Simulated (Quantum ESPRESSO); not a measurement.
# 1T-ZrSSe, 1 layer, stepped through biaxial strain, part 2 of 7

What law, if any, do the results for 1T-ZrSSe, 1 layer follow against biaxial strain?

Quantum ESPRESSO 7.5; plane-wave DFT, PBE, GBRV ultrasoft pseudopotentials.

So far. Step 2 (Variable-cell relaxation of the reference):  The last row is no step: it is a fresh SCF in the final cell with a new plane-wave basis, +0 meV from the row before.

## 3. Relaxation with pw.x, -4 %

The input, m0.relax.in:

```
&control
  prefix = 'm0.relax'
  outdir = './out'
  pseudo_dir = './pseudo'
  nstep = 40
  forc_conv_thr = 0.0003
  calculation = 'relax'
  tstress = .true.
/
&system
  ibrav = 0
  nat = 3
  ntyp = 3
  ecutwfc = 50
  ecutrho = 250
  occupations = 'smearing'
  smearing = 'fd'
  degauss = 0.002
/
&electrons
  conv_thr = 1e-09
  mixing_beta = 0.4
  electron_maxstep = 120
  mixing_mode = 'plain'
/
&ions
/
ATOMIC_SPECIES
  Se  78.9710  se_pbe_v1.uspp.F.UPF
  Zr  91.2240  zr_pbe_v1.uspp.F.UPF
  S   32.0600  s_pbe_v1.4.uspp.F.UPF
CELL_PARAMETERS angstrom
  3.59046325632000 0.00000000000000 0.00000000000000
  -1.79523162816000 3.10943239200000 0.00000000000000
  0.00000000000000 0.00000000000000 18.30225778000000
ATOMIC_POSITIONS crystal
  Se  0.666666666700 0.333333333300 0.417251710600
  Zr  0.000000000000 0.000000000000 0.506841822500
  S   0.333333333300 0.666666666700 0.582657100300
K_POINTS automatic
  12 12 1 0 0 0
```

Launch:

```bash
> OMP_NUM_THREADS=1 mpirun -n 4 pw.x -nk 4 -in m0.relax.in > m0.relax.out
```

The log of the run:

```text
[banner, memory and clock lines left out]
Program PWSCF v.7.5 starts
[citation notice left out]

[...]
Message from routine setup:
[...]
bravais-lattice index     =            0
     lattice parameter (alat)  =       6.7850  a.u.
     unit-cell volume          =    1378.9003 (a.u.)^3
     number of atoms/cell      =            3
     number of atomic types    =            3
     number of electrons       =        24.00
     number of Kohn-Sham states=           16
     kinetic-energy cutoff     =      50.0000  Ry
     charge density cutoff     =     250.0000  Ry
     scf convergence threshold =      1.0E-09
     mixing beta               =       0.4000
     number of iterations used =            8  plain     mixing
     energy convergence thresh.=      1.0E-04
     force convergence thresh. =      3.0E-04
     Exchange-correlation=  SLA  PW   PBX  PBC
                           (   1   4   3   4   0   0   0)
     nstep                     =           40

[...]
PseudoPot. # 1 for Se read from file:
     ./pseudo/se_pbe_v1.uspp.F.UPF
     Pseudo is Ultrasoft + core correction, Zval =  6.0
     Generated by new atomic code, or converted to UPF format
     Using radial grid of  877 points,  6 beta functions with:
                l(1) =   0
                l(2) =   0
                l(3) =   1
                l(4) =   1
                l(5) =   2
                l(6) =   2
     Q(r) pseudized with  8 coefficients,  rinner =    1.300   1.300   1.300
                                                       1.300   1.300

     PseudoPot. # 2 for Zr read from file:
     ./pseudo/zr_pbe_v1.uspp.F.UPF
     Pseudo is Ultrasoft + core correction, Zval = 12.0
     Generated by new atomic code, or converted to UPF format
     Using radial grid of  887 points,  6 beta functions with:
                l(1) =   0
                l(2) =   0
                l(3) =   1
                l(4) =   1
                l(5) =   2
                l(6) =   2
     Q(r) pseudized with  6 coefficients,  rinner =    1.200   1.200   1.200
                                                       1.200   1.200

     PseudoPot. # 3 for S  read from file:
     ./pseudo/s_pbe_v1.4.uspp.F.UPF
     Pseudo is Ultrasoft + core correction, Zval =  6.0
     Generated by new atomic code, or converted to UPF format
     Using radial grid of  907 points,  6 beta functions with:
                l(1) =   0
                l(2) =   0
                l(3) =   1
                l(4) =   1
                l(5) =   2
                l(6) =   2
     Q(r) pseudized with  8 coefficients,  rinner =    1.300   1.300   1.300
                                                       1.300   1.300

     atomic species   valence    mass     pseudopotential
     Se                6.00    78.97100     Se( 1.00)
     Zr               12.00    91.22400     Zr( 1.00)
     S                 6.00    32.06000     S ( 1.00)

      6 Sym. Ops. (no inversion) found

[...]
number of k points=    19  Fermi-Dirac smearing, width (Ry)=  0.0020
[...]
Dense  grid:    91951 G-vectors     FFT dimensions: (  36,  36, 180)

     Smooth grid:    65927 G-vectors     FFT dimensions: (  32,  32, 160)

     Initial potential from superposition of free atoms

     starting charge      23.9977, renormalised to      24.0000

     negative rho (up, down):  6.047E-02 0.000E+00
     Starting wfcs are   21 randomized atomic wfcs

     per-process dynamical memory:    74.2 Mb

     Self-consistent Calculation

     iteration #  1     ecut=    50.00 Ry     beta= 0.40
     Davidson diagonalization with overlap
     ethr =  1.00E-02,  avg # of iterations =  2.4

     Threshold (ethr) on eigenvalues was too large:
     Diagonalizing with lowered threshold

     Davidson diagonalization with overlap
     ethr =  5.47E-04,  avg # of iterations =  1.4

     negative rho (up, down):  6.161E-02 0.000E+00

     total energy              =    -167.14570098 Ry
     estimated scf accuracy    <       0.14098079 Ry

     iteration #  2     ecut=    50.00 Ry     beta= 0.40
[...]
negative rho (up, down):  6.256E-02 0.000E+00

[...]
total energy              =    -167.15877669 Ry
     estimated scf accuracy    <       0.01742992 Ry

     iteration #  3     ecut=    50.00 Ry     beta= 0.40
[...]
negative rho (up, down):  6.287E-02 0.000E+00

[...]
total energy              =    -167.16127020 Ry
     estimated scf accuracy    <       0.01455632 Ry

     iteration #  4     ecut=    50.00 Ry     beta= 0.40
[...]
negative rho (up, down):  6.310E-02 0.000E+00

[...]
total energy              =    -167.16309747 Ry
     estimated scf accuracy    <       0.00294050 Ry

     iteration #  5     ecut=    50.00 Ry     beta= 0.40
[...]
negative rho (up, down):  6.353E-02 0.000E+00

[...]
total energy              =    -167.16350950 Ry
     estimated scf accuracy    <       0.00089334 Ry

     iteration #  6     ecut=    50.00 Ry     beta= 0.40
[...]
negative rho (up, down):  6.354E-02 0.000E+00

[...]
total energy              =    -167.16357756 Ry
     estimated scf accuracy    <       0.00009878 Ry

[...]
iteration #  9     ecut=    50.00 Ry     beta= 0.40
[...]
negative rho (up, down):  6.351E-02 0.000E+00

[...]
total energy              =    -167.16360458 Ry
     estimated scf accuracy    <       0.00000017 Ry

     iteration # 10     ecut=    50.00 Ry     beta= 0.40
[...]
negative rho (up, down):  6.351E-02 0.000E+00

[...]
total energy              =    -167.16360472 Ry
     estimated scf accuracy    <       0.00000005 Ry

     iteration # 11     ecut=    50.00 Ry     beta= 0.40
[...]
negative rho (up, down):  6.351E-02 0.000E+00

[...]
total energy              =    -167.16360473 Ry
     estimated scf accuracy    <          3.9E-09 Ry

     iteration # 12     ecut=    50.00 Ry     beta= 0.40
[...]
negative rho (up, down):  6.351E-02 0.000E+00

[...]
End of self-consistent calculation

          k = 0.0000 0.0000 0.0000 (  8327 PWs)   bands (ev):

   -50.1132 -28.2422 -28.0566 -28.0566 -14.2891 -13.1512  -5.5389  -4.0543
    -4.0543  -2.4902  -0.9440  -0.9440   0.2259   0.2259   0.9279   3.9455

          k = 0.0000 0.0962 0.0000 (  8257 PWs)   bands (ev):

   -50.1114 -28.2368 -28.0799 -28.0615 -14.2097 -13.1533  -5.4386  -4.2713
    -4.0152  -2.2980  -1.5518  -1.2296   0.3108   0.5538   1.0830   3.4836

[...]
the Fermi energy is    -0.7596 ev

!    total energy              =    -167.16360474 Ry
     estimated scf accuracy    <          1.5E-10 Ry
     smearing contrib. (-TS)   =      -0.00000105 Ry
     internal energy E=F+TS    =    -167.16360369 Ry

     The total energy is F=E-TS. E is the sum of the following terms:
     one-electron contribution =    -644.72074072 Ry
     hartree contribution      =     323.31890007 Ry
     xc contribution           =     -56.08639387 Ry
     ewald contribution        =     210.32463083 Ry

     convergence has been achieved in  12 iterations

     negative rho (up, down):  6.351E-02 0.000E+00

     Forces acting on atoms (cartesian axes, Ry/au):

     atom    1 type  1   force =     0.00000000    0.00000000   -0.02999533
     atom    2 type  2   force =     0.00000000    0.00000000   -0.00339076
     atom    3 type  3   force =     0.00000000    0.00000000    0.03338609

     Total force =     0.045009     Total SCF correction =     0.000024

     Computing stress (Cartesian axis) and pressure

     negative rho (up, down):  6.351E-02 0.000E+00
          total   stress  (Ry/bohr**3)                   (kbar)     P=       28.05
   0.00022062   0.00000000   0.00000000           32.45        0.00        0.00
   0.00000000   0.00022062   0.00000000            0.00       32.45        0.00
   0.00000000   0.00000000   0.00013079            0.00        0.00       19.24

     BFGS Geometry Optimization
     Energy error            =      2.0E-03 Ry
     Gradient error          =      3.3E-02 Ry/Bohr

     number of scf cycles    =   1
     number of bfgs steps    =   0

     energy             new  =    -167.1636047354 Ry

     new trust radius        =       0.0333860906 bohr
     new conv_thr            =       0.0000000010 Ry

ATOMIC_POSITIONS (crystal)
Se               0.6666666667        0.3333333333        0.4163844490
Zr               0.0000000000        0.0000000000        0.5067437847
S                0.3333333333        0.6666666667        0.5836223997

[...]
NEW-OLD atomic charge density approx. for the potential

     negative rho (up, down):  6.338E-02 0.000E+00

     per-process dynamical memory:    79.2 Mb

[...]
!    total energy              =    -167.16536992 Ry
[...]
Total force =     0.033473     Total SCF correction =     0.000029
[...]
number of bfgs steps    =   1
[...]
energy             new  =    -167.1653699201 Ry
[...]
new trust radius        =       0.0367246997 bohr
[...]
!    total energy              =    -167.16673307 Ry
[...]
Total force =     0.020891     Total SCF correction =     0.000025
[...]
number of bfgs steps    =   2
[...]
energy             new  =    -167.1667330714 Ry
[...]
new trust radius        =       0.0550870495 bohr
[...]
!    total energy              =    -167.16761461 Ry
[...]
Total force =     0.002559     Total SCF correction =     0.000023
[...]
number of bfgs steps    =   3
[...]
energy             new  =    -167.1676146148 Ry
[...]
new trust radius        =       0.0072000458 bohr
[...]
!    total energy              =    -167.16762722 Ry
[...]
Total force =     0.000542     Total SCF correction =     0.000024
[...]
number of bfgs steps    =   4
[...]
energy             new  =    -167.1676272224 Ry
[...]
new trust radius        =       0.0005068948 bohr
[...]
Self-consistent Calculation

     iteration #  1     ecut=    50.00 Ry     beta= 0.40
     Davidson diagonalization with overlap
     ethr =  1.00E-06,  avg # of iterations =  2.0

     Threshold (ethr) on eigenvalues was too large:
     Diagonalizing with lowered threshold

     Davidson diagonalization with overlap
     ethr =  5.83E-10,  avg # of iterations =  4.1

     negative rho (up, down):  6.315E-02 0.000E+00

     total energy              =    -167.16762743 Ry
     estimated scf accuracy    <       0.00000006 Ry

[...]
iteration #  7     ecut=    50.00 Ry     beta= 0.40
[...]
negative rho (up, down):  6.315E-02 0.000E+00

[...]
End of self-consistent calculation

          k = 0.0000 0.0000 0.0000 (  8327 PWs)   bands (ev):

   -50.2164 -28.3029 -28.1358 -28.1358 -14.1439 -13.1613  -5.4627  -3.7388
    -3.7388  -2.5525  -0.8794  -0.8794   0.2736   0.2736   0.6843   3.6373

          k = 0.0000 0.0962 0.0000 (  8257 PWs)   bands (ev):

   -50.2147 -28.2980 -28.1575 -28.1404 -14.0686 -13.1565  -5.3615  -3.9950
    -3.7060  -2.3456  -1.4863  -1.1486   0.3166   0.5765   0.8641   3.2521

[...]
the Fermi energy is    -0.7950 ev

!    total energy              =    -167.16762746 Ry
     estimated scf accuracy    <          7.8E-12 Ry
     smearing contrib. (-TS)   =      -0.00002214 Ry
     internal energy E=F+TS    =    -167.16760532 Ry

     The total energy is F=E-TS. E is the sum of the following terms:
     one-electron contribution =    -632.69950689 Ry
     hartree contribution      =     317.28265188 Ry
     xc contribution           =     -56.00466854 Ry
     ewald contribution        =     204.25391823 Ry

     convergence has been achieved in   7 iterations

     negative rho (up, down):  6.315E-02 0.000E+00

     Forces acting on atoms (cartesian axes, Ry/au):

     atom    1 type  1   force =     0.00000000    0.00000000   -0.00008988
     atom    2 type  2   force =     0.00000000    0.00000000    0.00020293
     atom    3 type  3   force =     0.00000000    0.00000000   -0.00011305

     Total force =     0.000249     Total SCF correction =     0.000014

     Computing stress (Cartesian axis) and pressure

     negative rho (up, down):  6.315E-02 0.000E+00
          total   stress  (Ry/bohr**3)                   (kbar)     P=       14.35
   0.00014641  -0.00000000   0.00000000           21.54       -0.00        0.00
   0.00000000   0.00014641  -0.00000000            0.00       21.54       -0.00
   0.00000000  -0.00000000  -0.00000015            0.00       -0.00       -0.02

     Energy error            =      2.4E-07 Ry
     Gradient error          =      2.0E-04 Ry/Bohr

     bfgs converged in   6 scf cycles and   5 bfgs steps
     (criteria: energy <  1.0E-04 Ry, force <  3.0E-04 Ry/Bohr)

     End of BFGS Geometry Optimization

     Final energy             =    -167.1676274591 Ry

     File ./out/m0.relax.bfgs deleted, as requested
Begin final coordinates

ATOMIC_POSITIONS (crystal)
Se               0.6666666667        0.3333333333        0.4136548996
Zr               0.0000000000        0.0000000000        0.5066252878
S                0.3333333333        0.6666666667        0.5864704459
End final coordinates

[...]
```

Wall time 1.9 min (4 MPI ranks of Arm Neoverse V1, shared host); peak memory 0.68 GiB; 7.6 min of CPU time.

The steps of the relaxation:

| step | energy less that of the first step (eV) | largest force (eV/Å) |
| --- | --- | --- |
| 1 | 0.0000 | 0.8584 |
| 2 | -0.0240 | 0.6296 |
| 3 | -0.0426 | 0.3859 |
| 4 | -0.0546 | 0.0530 |
| 5 | -0.0547 | 0.0113 |
| 6 | -0.0547 | 0.0052 |

The atoms that moved most (Å):

| atom | dx | dy | dz | length |
| --- | --- | --- | --- | --- |
| S3 | 0.000 | 0.000 | 0.070 | 0.070 |
| Se1 | 0.000 | 0.000 | -0.066 | 0.066 |

Final coordinates:

```cif
data_structure
_symmetry_space_group_name_H-M 'P 1'
_symmetry_Int_Tables_number 1
_cell_length_a 3.5905
_cell_length_b 3.5905
_cell_length_c 18.3023
_cell_angle_alpha 90.000
_cell_angle_beta 90.000
_cell_angle_gamma 120.000
_cell_volume 204.33
loop_
_atom_site_label
_atom_site_type_symbol
_atom_site_fract_x
_atom_site_fract_y
_atom_site_fract_z
_atom_site_occupancy
Se1 Se 0.66667 0.33333 0.41365 1
Zr2 Zr 0.00000 0.00000 0.50663 1
S3 S 0.33333 0.66667 0.58647 1
```

The relaxation lowers the energy by 18 meV an atom.

This step gave:

| Property | Result |
| --- | --- |
| free energy | -2274.4314 eV |
| energy at zero smearing | -2274.4313 eV |
| Fermi energy | -0.795 eV |

[end of part 2 of 7]

[Logs are printed without paths, hosts, clocks, repeated set-up lines and the standing remarks that a program may print on its own settings, such as how far it seeks lower states.]

[Hosts, paths, dates, database ids (printed as entryN), source tags and the programs' standing remarks are cut or masked in the printed files.]

[Maps of the electrostatic potential energy from the unnamed code leave out the sawtooth potential of an applied field or a dipole correction, so their vacuum need not be flat; planar profiles and work functions include it.]
